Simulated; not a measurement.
# Photoemission of OH on a BN sheet in every 18 sites, part 5 of 5

Wanted: the XPS lines and the band structure of OH on a BN sheet in every 18 sites.

DFT, PBE, plane-wave PAW, default files, scalar-relativistic.

So far, gap on the path (eV): step 2 (the plain sheet) 4.67.

## 5. Core levels by total-energy differences

Core levels are what XPS measures. Each chosen atom gets a core hole in a self-consistent pass of its own.

Contents of input.yaml:

```yaml
crystal:
  lattice:
    - [7.536, 0.0, 0.0]
    - [-3.768, 6.5263674429, 0.0]
    - [0.0, 0.0, 16.6427723984]
  atoms:
    - { symbol: H, position: [0.6282259092, 0.1312751313, 0.5794704603], spin: 0.3 }
    - { symbol: O_h, position: [0.4856685034, 0.0627968173, 0.5610448532], spin: 0.3 }
    - { symbol: N_h, position: [0.5608433549, 0.1137260814, 0.4221901517], spin: 0.3 }
    - { symbol: B, position: [0.448179137, 0.8894501072, 0.4235176083], spin: 0.3 }
    - { symbol: B, position: [0.1162607722, 0.2245810338, 0.4209422457] }
    - { symbol: B, position: [0.7844072869, 0.2254581271, 0.4211530554], spin: 0.3 }
    - { symbol: "N", position: [0.5602291565, 0.7798219383, 0.4217335866], spin: 0.3 }
    - { symbol: B_h, position: [0.4482067185, 0.2251985112, 0.4229187511], spin: 0.3 }
    - { symbol: B, position: [0.1160830035, 0.8911638298, 0.4209387242] }
    - { symbol: B, position: [0.7823205803, 0.5578751738, 0.4212481617] }
    - { symbol: "N", position: [0.2267391706, 0.7797810194, 0.4204599134], spin: 0.3 }
    - { symbol: B, position: [0.7822203397, 0.8907787484, 0.4213654469] }
    - { symbol: N_h, position: [0.8937778009, 0.4467629494, 0.4207469719], spin: 0.3 }
    - { symbol: N_h, position: [0.8935745072, 0.7799793971, 0.420895468] }
    - { symbol: "N", position: [0.2269362619, 0.4466531642, 0.4211554079] }
    - { symbol: "N", position: [0.5601946052, 0.4467411337, 0.4216115677], spin: 0.3 }
    - { symbol: B, position: [0.449139658, 0.5578297539, 0.4216758667] }
    - { symbol: B_h, position: [0.1162905824, 0.5581512512, 0.4208164701] }
    - { symbol: "N", position: [0.2268167838, 0.113379231, 0.4205553758], spin: 0.3 }
    - { symbol: "N", position: [0.8937413297, 0.1134112343, 0.4210010405], spin: 0.3 }
magnetization:
  spin_polarized: true
kpoints:
  mp_grid: { grid: [6, 6, 1] }
scf:
  occupations: { method: fermi_dirac, width: 0.03 }
  n_extra_bands: 16
hamiltonian:
  xc: pbe
  pseudopotentials: { kind: paw }
output:
  forces: true
  write_potential: true
  volumetric_format: []
  core_levels:
    shells: { B_h: "1s", N_h: "1s", O_h: "1s" }
    counted_from: fermi_level
efield:
  axis: 3
  dipole_correction: true
```

On the command line:

```bash
> dft run input.yaml --threads 8 --pin off --max-ram 12288MiB --backend cpu --events-out ev --progress --plain --runs-dir out
```

Numbers of over 12 decimals in the logs are rounded to 6 here.

What it wrote:

```text
Warning: the band count 56 (scf.n_extra_bands) hosts the net moment |M| = 3.6000 μB (N_el = 79) but caps the reachable moment at 2·n_bands − N_el = 33.0000 μB, below the 62 bands that the automatic rule leaves for it — a moment growing past the seed, or the majority channel's smearing tail, pins there with fewer empty majority states than that count leaves; raise or omit scf.n_extra_bands unless the cap is intended
scf.n_extra_bands = 16 over 40 filled bands (N_el = 79.0): the run solves 56 bands
Engine: dft, aarch64-unknown-linux-gnu
Pseudopotentials: kind: paw
Pseudopotential: H, paw, valence charge 1, recommended cutoff 420 eV (normal), H.paw
Pseudopotential: O, paw, valence charge 6, recommended cutoff 420 eV (normal), O.paw
Pseudopotential: N, paw, valence charge 5, recommended cutoff 420 eV (normal), N.paw
Pseudopotential: B, paw, valence charge 3, recommended cutoff 420 eV (normal), B.paw
Functional definition: PBE
  parameter kappa = 0.804
  parameter beta = 0.066725
  exchange = pbe_x(kappa = kappa, mu = beta*pi^2/3)
  correlation = pbe_c(beta = beta)
Crystal: 20 atoms, lattice volume = 818.537 Å³
Basis set: ecut = 420 eV, 16075 PW (Γ), exchange–correlation on 108×108×240 points (8 copies of the dense FFT grid, shifted against one another)
Bands: 56, of which v1, the nominal top of the filled ones, is band 40 counted from 1 (39 counted from 0)
Symmetry: 1 space group operations
k-points: 20 of 36 (time reversal used)
Non-local potential: H, projectors of the file, l = 0: 2, l = 1: 1
Non-local potential: O, projectors of the file, l = 0: 2, l = 1: 2, l = 2: 1
Non-local potential: N, projectors of the file, l = 0: 2, l = 1: 2, l = 2: 1
Non-local potential: B, projectors of the file, l = 0: 2, l = 1: 2, l = 2: 1
PAW form: soft (Blöchl's): semilocal exchange-correlation on the pseudo side does not see the compensation charge
PAW one-centre angular grid: H, 110 points (default); XC on 64 Gauss nodes
PAW one-centre angular grid: O, 110 points (default); XC on 64 Gauss nodes
PAW one-centre angular grid: N, 110 points (default); XC on 64 Gauss nodes
PAW one-centre angular grid: B, 110 points (default); XC on 64 Gauss nodes
Starting moments: Σ|m| = 3.6 μB on 12 of 20 sites
Initial wavefunctions: pseudopotential atomic-orbital guess
Functional: x = pbe(κ = 0.804, μ = 0.219515), c = pbe(β = 0.066725)
[...]
atom   9  B      -0.00320560    -0.00059819     0.00120633
  atom  10  B       0.00116711    -0.00079123     0.00019132
  atom  11  N       0.00269312    -0.00209210    -0.00103088
  atom  12  B       0.00376119     0.00137307    -0.00041367
  atom  13  N_h    -0.00382234    -0.00063826    -0.00017531
  atom  14  N_h    -0.00016731    -0.00009777     0.00029755
  atom  15  N      -0.00051033     0.00170899     0.00154918
  atom  16  N       0.00036710     0.00266557    -0.00189702
  atom  17  B      -0.00049834    -0.00345596    -0.00205872
  atom  18  B_h     0.00057228     0.00071992    -0.00054387
  atom  19  N       0.00200197     0.00256033    -0.00119067
  atom  20  N      -0.00444018    -0.00127415    -0.00095617
  max |Σ_I F_I| component: 1.09e-5 eV/Å
--- Band table (eV; the first three rows and the last of 40) ---
  k-point 0 ↑: bands = [... 36 lower, -5.2169, -4.6097, -3.8341, -3.8232, 0.8182, 0.8972, 0.9321, 1.7500, ... 12 higher]
  k-point 1 ↑: bands = [... 36 lower, -5.2003, -4.6020, -3.9707, -3.9528, 0.9210, 0.9888, 1.0382, 1.8358, ... 12 higher]
  k-point 2 ↑: bands = [... 36 lower, -4.9823, -4.5730, -4.3486, -4.2463, 1.1849, 1.2407, 1.3233, 1.3867, ... 12 higher]
  k-point 19 ↓: bands = [... 36 lower, -4.8646, -4.7464, -4.0855, -2.8871, 1.0153, 1.5820, 1.6601, 1.6621, ... 12 higher]
--- Core levels from the Fermi level, as differences alone (as output.core_levels.counted_from types it, but the bands leave a gap at the count of the electrons, taken for an insulator's: a denser mesh tells a metal's; a hole's nearest image at 7.5 Å) ---
  atom         alike  shell      binding/eV   shift/eV difference/eV images/eV   SCF
  O_h 1            1     1s               –     +0.000       526.074         –    11
  N_h 2            1     1s               –     +0.000       396.701         –    15
  B_h 7            1     1s               –     +0.000       188.949         –    41
  N_h 12           1     1s               –          –             –         –     –
  N_h 13           1     1s               –          –             –         –     –
  B_h 17           1     1s               –     +0.177       189.126         –    18
  the dataset of O_h with a 1s hole: scattering error 0.001 eV (0.001 eV in the local channel); free atom: scalar-relativistic, large and small components
  the dataset of N_h with a 1s hole: scattering error 0.002 eV (0.002 eV in the local channel); free atom: scalar-relativistic, large and small components
  the dataset of B_h with a 1s hole: scattering error 0.000 eV (0.000 eV in the local channel); free atom: scalar-relativistic, large and small components
  O_h 1 1s: seeded_moment_not_kept, stability_check_not_made
  N_h 2 1s: seeded_moment_not_kept, stability_check_not_made
  B_h 7 1s: seeded_moment_not_kept, stability_check_not_made
  B_h 17 1s: seeded_moment_not_kept, stability_check_not_made
Error: core levels: 2 of 6 not solved. The first is N_h 12 1s: beside the hole the other atoms' moments, 0.38 μ_B in the run without it, are gone or turned over by 0.38, a larger change than a hole causes, so the two cells are in unlike states. Fix: type the starting moments and occupations of the run's own state, unless the hole started from it, as in most collinear magnets
[key lines of the parts left out:]
SCF converged after 16 iterations
Magnetization: 1.0000 μB (40.0000 up, 39.0000 down)
Free energy (F): -5462.331872 eV
Fermi energy:    -3.384141 eV
Dipole field:    D = -0.031172 V/Å  (p = -0.141005 e·Å, saw-weighted, corrected)
Work function:   Φ+ = 5.8801 eV   Φ− = 5.3613 eV
```

It took 9.1 min on 8 threads of Arm Neoverse V2, shared host; peak memory 4.7 GiB.

The run ended with an error after its SCF loop had closed; no result of it is taken.

The program's message: “Error: core levels: 2 of 6 not solved. The first is N_h 12 1s: beside the hole the other atoms' moments, 0.38 μ_B in the run without it, are gone or turned over by 0.38, a larger change than a hole ca …”

## 6. Results

| Property | Result |
| --- | --- |
| work function | 5.88 eV (other face 5.36 eV) |

The Fermi level of OH on a BN sheet in every 18 sites lies 5.88 eV (other face 5.36 eV) below the vacuum. A full set of core levels wasn't obtained: the program found some holes in another magnetic state than the cell without them, and gave no levels for those. At 21.2 eV the valence spectrum has its highest listed peaks within 10.8 eV at 1.4 eV (N 2p), 2.6 eV (N 2p), 3.2 eV (N 2p), 3.6 eV (N 2p) and 4.5 eV (N 2p). At 1486.7 eV the valence spectrum has its highest listed peaks within 13 eV at 4.5 eV (mixed, O 2s leading), 5.0 eV (mixed, O 2s leading), 6.8 eV (mixed, N 2s leading), 7.3 eV (mixed, N 2s leading) and 8.5 eV (mixed, B 2s leading), and the deeper N 2s line at 15.1 eV is higher still. The shell named is the one with most of the intensity, cross sections included, not always the one with most states there. The state is magnetic, reached from one typed start; no other magnetic start was tried. Where the gap is narrow, the read-outs count from the Fermi level, which lies inside the gap.

[Logs are printed without paths, hosts, clocks, repeated set-up lines and the standing remarks that a program may print on its own settings, such as how far it seeks lower states.]

[Hosts, paths, dates, database ids (printed as entryN), source tags and the programs' standing remarks are cut or masked in the printed files.]

[Maps of the electrostatic potential energy from the program leave out the sawtooth potential of an applied field or a dipole correction, so their vacuum need not be flat; work functions include it.]
